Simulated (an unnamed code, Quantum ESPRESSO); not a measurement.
# STM maps of hBN, 4×4 cell, one N replaced by O, part 3 of 6

Wanted: constant-height and constant-current maps of hBN, 4×4 cell, one N replaced by O.

Quantum ESPRESSO 7.5; plane-wave DFT, LDA, GBRV ultrasoft pseudopotentials; geometry and cross-check by the unnamed code with PAW datasets.

So far. Step 2 (Relaxation with the unnamed code): The relaxation lowers the energy by 6 meV an atom. Step 4 (Potential by pp.x): The vacuum is flat to 0.1 meV/Å, so its level is well defined. Inside the slab the curve depends on the local part of the pseudopotentials; only the vacuum level has a meaning of its own.

**5. Denser mesh at fixed density**

An energy window needs more k-points and empty bands than the ground state, and tightly converged tails in the vacuum.

Input file nscf.in:

```
&control
  prefix = 'nscf'
  outdir = './out'
  pseudo_dir = './pseudo'
  calculation = 'nscf'
/
&system
  ibrav = 0
  nat = 32
  ntyp = 3
  ecutwfc = 40
  ecutrho = 200
  occupations = 'smearing'
  smearing = 'gaussian'
  degauss = 0.01
  nbnd = 89
  nspin = 2
  starting_magnetization(1) = 0.17
/
&electrons
  conv_thr = 1e-09
  mixing_beta = 0.4
  electron_maxstep = 120
  mixing_mode = 'local-TF'
  diago_full_acc = .true.
/
ATOMIC_SPECIES
  O   15.9990  o_lda_v1.2.uspp.F.UPF
  N   14.0070  n_lda_v1.2.uspp.F.UPF
  B   10.8100  b_lda_v1.4.uspp.F.UPF
CELL_PARAMETERS angstrom
  10.04799999998496 0.00000000000000 0.00000000000000
  -5.02399999999248 8.70182325721302 0.00000000000000
  0.00000000000000 0.00000000000000 15.00000000000000
ATOMIC_POSITIONS crystal
  O   0.166666666667 0.083333333333 0.500000000000
  N   0.166970280130 0.332789276757 0.500000000000
  N   0.166756115350 0.583378057675 0.500000000000
  N   0.166970280130 0.834181003373 0.500000000000
  N   0.415818996627 0.083029719870 0.500000000000
  N   0.415818996627 0.332789276757 0.500000000000
  N   0.416745081916 0.583490163831 0.500000000000
  N   0.416745081916 0.833254918084 0.500000000000
  N   0.666621942325 0.083243884650 0.500000000000
  N   0.666546282835 0.333273141417 0.500000000000
  N   0.666621942325 0.583378057675 0.500000000000
  N   0.666509836169 0.833254918084 0.500000000000
  N   0.917210723243 0.083029719870 0.500000000000
  N   0.916726858583 0.333273141417 0.500000000000
  N   0.916726858583 0.583453717165 0.500000000000
  N   0.917210723243 0.834181003373 0.500000000000
  B   0.080602535435 0.169397464565 0.500000000000
  B   0.083212860798 0.417008223438 0.500000000000
  B   0.083212860798 0.666204637360 0.500000000000
  B   0.080602535435 0.911205070870 0.500000000000
  B   0.338794929130 0.169397464565 0.500000000000
  B   0.334019623459 0.418039246919 0.500000000000
  B   0.333820958045 0.666910479023 0.500000000000
  B   0.334019623459 0.915980376541 0.500000000000
  B   0.583795362640 0.166787139202 0.500000000000
  B   0.583795362640 0.417008223438 0.500000000000
  B   0.583089520977 0.666910479023 0.500000000000
  B   0.583089520977 0.916179041955 0.500000000000
  B   0.832991776562 0.166787139202 0.500000000000
  B   0.833333333333 0.416666666667 0.500000000000
  B   0.832991776562 0.666204637360 0.500000000000
  B   0.831960753081 0.915980376541 0.500000000000
K_POINTS automatic
  5 5 1 0 0 0
```

Run with:

```sh
cp -r out/scf.save out/nscf.save
cp out/scf.xml out/nscf.xml
OMP_NUM_THREADS=1 mpirun -n 8 pw.x -nk 1 -in nscf.in > nscf.out
```

The program printed:

```text
[banner, memory and clock lines left out]
Program PWSCF v.7.5 starts
[citation notice left out]

[...]
Message from routine setup:
[...]
bravais-lattice index     =            0
     lattice parameter (alat)  =      18.9880  a.u.
     unit-cell volume          =    8850.7025 (a.u.)^3
     number of atoms/cell      =           32
     number of atomic types    =            3
     number of electrons       =       129.00
     number of Kohn-Sham states=           89
     kinetic-energy cutoff     =      40.0000  Ry
     charge density cutoff     =     200.0000  Ry
     Exchange-correlation=  SLA  PZ   NOGX NOGC
                           (   1   1   0   0   0   0   0)

[...]
PseudoPot. # 1 for O  read from file:
     ./pseudo/o_lda_v1.2.uspp.F.UPF
     Pseudo is Ultrasoft + core correction, Zval =  6.0
     Generated by new atomic code, or converted to UPF format
     Using radial grid of  737 points,  5 beta functions with:
                l(1) =   0
                l(2) =   0
                l(3) =   1
                l(4) =   1
                l(5) =   2
     Q(r) pseudized with  8 coefficients,  rinner =    0.900   0.900   0.900
                                                       0.900   0.900

     PseudoPot. # 2 for N  read from file:
     ./pseudo/n_lda_v1.2.uspp.F.UPF
     Pseudo is Ultrasoft + core correction, Zval =  5.0
     Generated by new atomic code, or converted to UPF format
     Using radial grid of  729 points,  4 beta functions with:
                l(1) =   0
                l(2) =   0
                l(3) =   1
                l(4) =   1
     Q(r) pseudized with  8 coefficients,  rinner =    0.900   0.900   0.900

     PseudoPot. # 3 for B  read from file:
     ./pseudo/b_lda_v1.4.uspp.F.UPF
     Pseudo is Ultrasoft + core correction, Zval =  3.0
     Generated by new atomic code, or converted to UPF format
     Using radial grid of  781 points,  4 beta functions with:
                l(1) =   0
                l(2) =   0
                l(3) =   1
                l(4) =   1
     Q(r) pseudized with  8 coefficients,  rinner =    1.100   1.100   1.100

     atomic species   valence    mass     pseudopotential
     O                 6.00    15.99900     O ( 1.00)
     N                 5.00    14.00700     N ( 1.00)
     B                 3.00    10.81000     B ( 1.00)

     Starting magnetic structure
     atomic species   magnetization
     O               0.170
     N               0.000
     B               0.000

     12 Sym. Ops. (no inversion) found ( 8 have fractional translation)

[...]
number of k points=     5  Gaussian smearing, width (Ry)=  0.0100
[...]
Dense  grid:   422599 G-vectors     FFT dimensions: (  96,  96, 128)

     Smooth grid:   302527 G-vectors     FFT dimensions: (  80,  80, 120)

     Generating pointlists ...
     new r_m :   0.0615 (alat units)  1.1676 (a.u.) for type    1
     new r_m :   0.0584 (alat units)  1.1089 (a.u.) for type    2
     new r_m :   0.0584 (alat units)  1.1089 (a.u.) for type    3

     The potential is recalculated from file :
     ./out/nscf.save/charge-density

     negative rho (up, down):  1.470E-03 1.488E-03
     Starting wfcs are  128 randomized atomic wfcs

     Band Structure Calculation
     Davidson diagonalization with overlap

     ethr =  7.75E-13,  avg # of iterations = 69.1

     End of band structure calculation

 ------ SPIN UP ------------

          k = 0.0000 0.0000 0.0000 ( 37815 PWs)   bands (ev):

   -25.1774 -21.0394 -20.2329 -20.2329 -20.0287 -20.0287 -19.9524 -19.3610
   -18.4376 -18.3465 -18.3465 -18.2601 -18.2601 -18.0913 -18.0913 -18.0600
   -13.3623 -13.3623 -12.6898 -11.9292 -11.9292 -11.5003 -11.4575 -11.4386
   -11.4386 -10.2938 -10.2938  -9.7750  -9.7750  -9.7676  -9.6625  -9.6041
    -9.1932  -9.1932  -9.0873  -8.9185  -8.9185  -8.8503  -8.5627  -8.1416
    -8.1416  -8.0791  -7.6472  -7.6472  -7.4506  -7.4506  -7.3973  -7.1060
    -7.1060  -6.9392  -6.8283  -6.8283  -6.7330  -6.1970  -5.3252  -5.3252
    -5.0441  -5.0310  -5.0310  -4.9144  -4.9144  -4.6980  -4.6980  -4.6873
     0.5941   0.7677   0.7677   0.8855   1.3871   1.6959   1.6959   1.7432
     1.8964   1.8964   2.0936   2.2792   2.5252   2.8440   2.8440   2.9677
     2.9677   2.9918   3.2906   3.6914   3.6914   3.7716   3.7716   3.8048
     4.0629

          k = 0.0000 0.2309 0.0000 ( 37831 PWs)   bands (ev):

   -25.1773 -21.0071 -20.4133 -20.3284 -20.1022 -19.8531 -19.6230 -19.3547
   -18.7538 -18.5293 -18.3397 -18.3181 -18.2089 -18.0856 -17.9350 -17.9195
   -13.3231 -13.2897 -12.5618 -12.0507 -11.9827 -11.7841 -11.6476 -11.2134
   -11.1507 -10.4555 -10.4059 -10.0600  -9.8066  -9.7510  -9.7068  -9.5303
    -9.4761  -9.1821  -9.1808  -8.6012  -8.5880  -8.5391  -8.2911  -8.1946
    -8.0629  -7.9397  -7.9166  -7.8047  -7.4665  -7.3561  -7.3099  -7.1809
    -7.1519  -6.8998  -6.8325  -6.8106  -6.4699  -6.2662  -5.5980  -5.5204
    -5.4120  -5.3103  -4.9937  -4.9844  -4.7718  -4.7277  -4.4670  -4.4059
     0.6646   0.8355   0.9439   0.9663   1.2090   1.2281   1.5740   1.6713
     2.0942   2.1402   2.2896   2.4282   2.4313   2.5623   2.6102   3.1453
     3.1674   3.3591   3.3613   3.5499   3.5792   3.6178   3.6827   3.8025
     3.8178

[...]
the Fermi energy is     0.6695 ev
     (compare with:     0.6752 eV, computed in scf)

[...]
```

This step gave:

- Fermi energy: 0.6695 eV

**6. States from -1 to 0 eV**

plot_num = 10 sums |ψ|² between emin and emax. In the Tersoff-Hamann picture the current is taken as proportional to this sum, best at low bias; filled states show at negative sample bias.

Input file ildos0.in:

```
&inputpp
  prefix = 'nscf'
  outdir = './out'
  filplot = 'ildos0.dat'
  plot_num = 10
  emin = -0.3305
  emax = 0.6695
/
```

Run with:

```sh
OMP_NUM_THREADS=1 mpirun -n 8 pp.x -in ildos0.in > ildos0.out
```

The program printed:

```text
[banner, memory and clock lines left out]
Program POST-PROC v.7.5 starts

          URL

     ./out/nscf.save/

     IMPORTANT: XC functional enforced from input :
     Exchange-correlation= PZ
                           (   1   1   0   0   0   0   0)
     Any further DFT definition will be discarded
     Please, verify this is what you really want

     negative rho (up, down):  1.470E-03 1.488E-03

     Calling punch_plot, plot_num =  10
     Writing data to file  ildos0.dat
     Message from routine chdens:
     namelist plot not found or invalid, exiting
```

This step gave:

| Item | Value |
| --- | --- |
| decay constant κ of the states from -1 to 0 eV (the density falls as exp(−2κz)) | 1.143 Å⁻¹ |

Window -1 to 0 eV. Planar mean of the window's density against height over the top atom:

```tsv
height over the top atom (Å)	planar mean of the window's density (e/Å³)
1.50	3.4e-4
1.70	2.1e-4
1.90	1.3e-4
2.10	7.5e-5
2.30	4.5e-5
2.50	2.7e-5
2.70	1.6e-5
2.90	9.8e-6
3.10	6.1e-6
3.30	3.8e-6
3.50	2.5e-6
3.70	1.6e-6
3.90	1.1e-6
4.10	7.4e-7
4.30	5.2e-7
4.50	3.6e-7
4.70	2.5e-7
4.90	1.8e-7
```

Density over a1 and a2. Window -1 to 0 eV about the Fermi level; constant height, 2.5 Å over the top atom.

Ten even steps from '_' (0.01 × 1e-4 e/Å³) to '@' (1.23 × 1e-4 e/Å³), each cell a mean:
```
::++%%@@%%++::____..==++++--..______________..--==++==::____
==##@@@@##--____::++##**==::____......______::++##**==..__..
**@@@@##==..__..==****==..____..::--::____..--++**++::____::
##%%##==..____::====--..____::======::____..::====::____..==
**++==..____..::::..____..--==++++==::______..::..______::==
----..________..______..--++****++==::..______________..::--
....________________..--====++====--..________________....::
__________________....::::::::::::....______________________
____________________________________________________________
____________________________________________________________
________________..::::--::::..______________________________
______________..--++****++--::______________________________
____________..::==**##**==::________________________________
______________::--====::..__________________________________
........________....________........________________________
----==--::..________....--====--::..______________________..
++**####++--::::::--++**####++--::..____________________::--
##@@@@@@##**++++**##@@@@%%**==::..____________________..::==
##%%@@@@%%##**##%%@@@@%%++--..________________________..::==
++**################++--..______________________________..::
--==****####**++==::..____________________________________..
::==**####**++--..____..::::....______________..::::::______
```
Columns: a1 from 0 to 0.979; rows upwards: a2 from 0 to 0.979.

Density of the states in the window in the ca plane at fractional y = 0.083, with atoms of O and N within 0.2 Å of it.

Values in units of 1e-2 Å⁻³, 13 rows by 16 columns, each cell a mean:
```
0.0 0.0 0.0 0.0 0.0 0.0 0.0 0.0 0.0 0.0 0.0 0.0 0.0 0.0 0.0 0.0
0.0 0.0 0.0 0.0 0.0 0.0 0.0 0.0 0.0 0.0 0.0 0.0 0.0 0.0 0.0 0.0
0.0 0.0 0.0 0.0 0.0 0.0 0.0 0.0 0.0 0.0 0.0 0.0 0.0 0.0 0.0 0.0
0.0 0.0 0.0 0.0 0.0 0.0 0.0 0.0 0.0 0.0 0.0 0.0 0.0 0.0 0.0 0.0
0.0 0.0 0.0 0.0 0.0 0.0 0.0 0.1 0.1 0.0 0.0 0.0 0.0 0.0 0.0 0.0
0.0 0.0 0.0 0.0 0.0 0.0 0.0 0.0 0.0 0.0 0.0 0.0 0.0 0.0 0.0 0.0
0.0 0.0 0.0 0.0 0.0 0.0 0.0 0.0 0.0 0.0 0.0 0.0 0.0 0.0 0.0 0.0
0.0 0.0 0.0 0.0 0.0 0.0 0.0 0.0 0.0 0.0 0.0 0.0 0.0 0.0 0.0 0.0
0.0 0.0 0.0 0.0 0.0 0.0 0.0 0.1 0.1 0.1 0.0 0.0 0.0 0.0 0.0 0.0
0.0 0.0 0.0 0.0 0.0 0.0 0.0 0.1 0.1 0.0 0.0 0.0 0.0 0.0 0.0 0.0
0.0 0.0 0.0 0.0 0.0 0.0 0.0 1.5 2.0 0.0 0.0 0.0 0.0 0.0 0.0 0.0
0.0 0.0 0.0 0.0 0.0 0.0 0.0 0.2 0.2 0.0 0.0 0.0 0.0 0.0 0.0 0.0
0.0 0.0 0.0 0.0 0.0 0.0 0.0 0.1 0.1 0.1 0.0 0.0 0.0 0.0 0.0 0.0
```
Columns run along c (15.0 Å), rows up along a (10.0 Å). Atoms in or near the plane, at fractional coordinates: O at (0.50, 0.17), N at (0.50, 0.42), N at (0.50, 0.67), N at (0.50, 0.92).

Shared out to the nearest atoms, the density of the states in the window (by size) has 77 % on B; its largest share on one atom is 13 % (B24), and it takes 12 of the 32 atoms to pass 80 %.

**7. States from 0 to 1 eV**

Input file ildos1.in:

```
&inputpp
  prefix = 'nscf'
  outdir = './out'
  filplot = 'ildos1.dat'
  plot_num = 10
  emin = 0.6695
  emax = 1.6695
/
```

Run with:

```sh
OMP_NUM_THREADS=1 mpirun -n 8 pp.x -in ildos1.in > ildos1.out
```

Numbers from this step:

```
corrugation, 0 to 1 eV, current set at 3.5 Å                                   : 0.7375 Å
decay constant κ of the states from 0 to 1 eV (the density falls as exp(−2κz)) : 0.4971 Å⁻¹
```

Window 0 to 1 eV. Table of planar mean of the window's density by height over the top atom:

```tsv
height over the top atom (Å)	planar mean of the window's density (e/Å³)
1.50	0.0176
1.70	0.0134
1.90	0.0106
2.10	0.00850
2.30	0.00694
2.50	0.00570
2.70	0.00469
2.90	0.00386
3.10	0.00316
3.30	0.00259
3.50	0.00212
3.70	0.00173
3.90	0.00142
4.10	0.00117
4.30	9.6e-4
4.50	8.0e-4
4.70	6.6e-4
4.90	5.5e-4
```

Density over a1 and a2. Window 0 to 1 eV about the Fermi level; constant height, 2.5 Å over the top atom.

Ten even steps from '0' (0.38 × 1e-2 e/Å³) to '9' (1.09 × 1e-2 e/Å³), each cell a mean:
```
689998754432211001110011223345
689986543332100011100011233345
677654322221000000000011222334
555432222110000000000011222234
333222111100000000000011122223
222222111000000000000011222222
222221100111000001110011222222
222211001110000001100012222111
121100000100000011000011211111
111000000000000000000011111011
111111111111111111111111111111
112221111122111112221111122111
122222122232221222221111222111
222222223332222222211112221111
222222334433222222110111111011
223344555544433221111111111112
345667777766543222211111112222
467898888987543222221111222223
579999999986532222211012222233
689999999875322222100011222234
689999988653221111000011122235
689999876533211110000011122345
```
Columns: a1 from 0 to 0.979; rows upwards: a2 from 0 to 0.979.

Density over a1 and a2. Window 0 to 1 eV about the Fermi level; constant height, 3.5 Å over the top atom.

Values in units of 1e-3 e/Å³, 12 rows by 16 columns, each cell a mean:
```
3.0 3.2 3.1 2.8 2.5 2.2 2.0 1.8 1.7 1.7 1.7 1.8 1.9 2.1 2.3 2.7
2.7 2.8 2.6 2.3 2.1 1.9 1.8 1.7 1.7 1.7 1.7 1.8 1.9 2.1 2.3 2.5
2.4 2.3 2.2 2.0 1.9 1.8 1.7 1.6 1.6 1.6 1.7 1.8 1.9 2.0 2.2 2.3
2.1 2.0 1.9 1.8 1.8 1.7 1.7 1.6 1.6 1.7 1.7 1.8 1.9 2.0 2.1 2.1
1.9 1.9 1.8 1.8 1.7 1.7 1.7 1.7 1.7 1.7 1.7 1.8 1.9 1.9 1.9 1.9
1.9 1.8 1.8 1.8 1.8 1.8 1.8 1.8 1.8 1.8 1.8 1.8 1.9 1.9 1.9 1.9
1.9 1.9 1.9 2.0 2.0 2.0 2.0 2.0 1.9 1.9 1.9 1.9 1.9 1.9 1.9 1.9
2.0 2.1 2.2 2.2 2.3 2.3 2.2 2.2 2.1 2.0 1.9 1.9 1.9 1.9 1.9 1.9
2.2 2.4 2.6 2.7 2.7 2.7 2.5 2.4 2.2 2.0 1.9 1.9 1.9 1.9 1.9 2.0
2.6 2.9 3.1 3.2 3.2 3.0 2.7 2.4 2.1 2.0 1.9 1.9 1.9 2.0 2.1 2.3
2.9 3.3 3.5 3.5 3.3 3.0 2.5 2.2 2.0 1.9 1.8 1.8 1.9 2.0 2.2 2.5
3.0 3.4 3.4 3.3 3.0 2.6 2.2 2.0 1.9 1.8 1.7 1.8 1.9 2.0 2.3 2.6
```
Columns: a1 from 0 to 0.979; rows upwards: a2 from 0 to 0.979.

Tip height over the top atom over a1 and a2. Window 0 to 1 eV about the Fermi level; constant current, set by the mean density at 3.5 Å.

Ten even steps from '_' (3.20 Å) to '@' (3.93 Å), each cell a mean:
```
%%%%@@@@@@%%%%##**++====--::::................::--====++**##
##%%%%%%%%####**++==----::......________......::--====++**##
##########**++++==--::::..________________....::--====++****
********++++==----::....__________________....::----==++++**
++++++====----::::....____________________....::----====++++
========----::::....____________________......::::----======
--------::::........__________________......::::::----------
------::::..........________________........::::::----------
::::::::............____________............::::::::::::::::
::::::..................__..................::::::::::::::::
::::::::::::........................::::::::::::::::::::::::
::::::::::::::::::::::::::::::::::::::::::::::::::::::::::::
::::----------------------------------::::::::::::::::::::::
--------======================--------::::::::::::::::::::::
--======++++++++****++++++++======----::::::::::::::::::::--
====++++****########******++++====----::::::::::::::::::----
++++**####%%%%%%%%%%####****++====----::::::::::::::------==
**####%%%%@@@@@@@@%%%%##****++==------::::::::::::------==++
####%%@@@@@@@@@@@@%%%%##**++====----::::::..::::::----==++**
##%%@@@@@@@@@@@@@@%%##**++====----::::......::::::--====++**
%%%%@@@@@@@@@@@@%%%%##**++==--::::..........::::::--==++**##
%%%%@@@@@@@@@@%%####++++==--::::..............::----==++**##
```
Columns: a1 from 0 to 0.979; rows upwards: a2 from 0 to 0.979.

[end of part 3 of 6]

[Logs are printed without paths, hosts, clocks, repeated set-up lines and the standing remarks that a program may print on its own settings, such as how far it seeks lower states.]

[Hosts, paths, dates, database ids (printed as entryN), source tags and the programs' standing remarks are cut or masked in the printed files.]

[Maps of the electrostatic potential energy from the unnamed code leave out the sawtooth potential of an applied field or a dipole correction, so their vacuum need not be flat; planar profiles and work functions include it.]
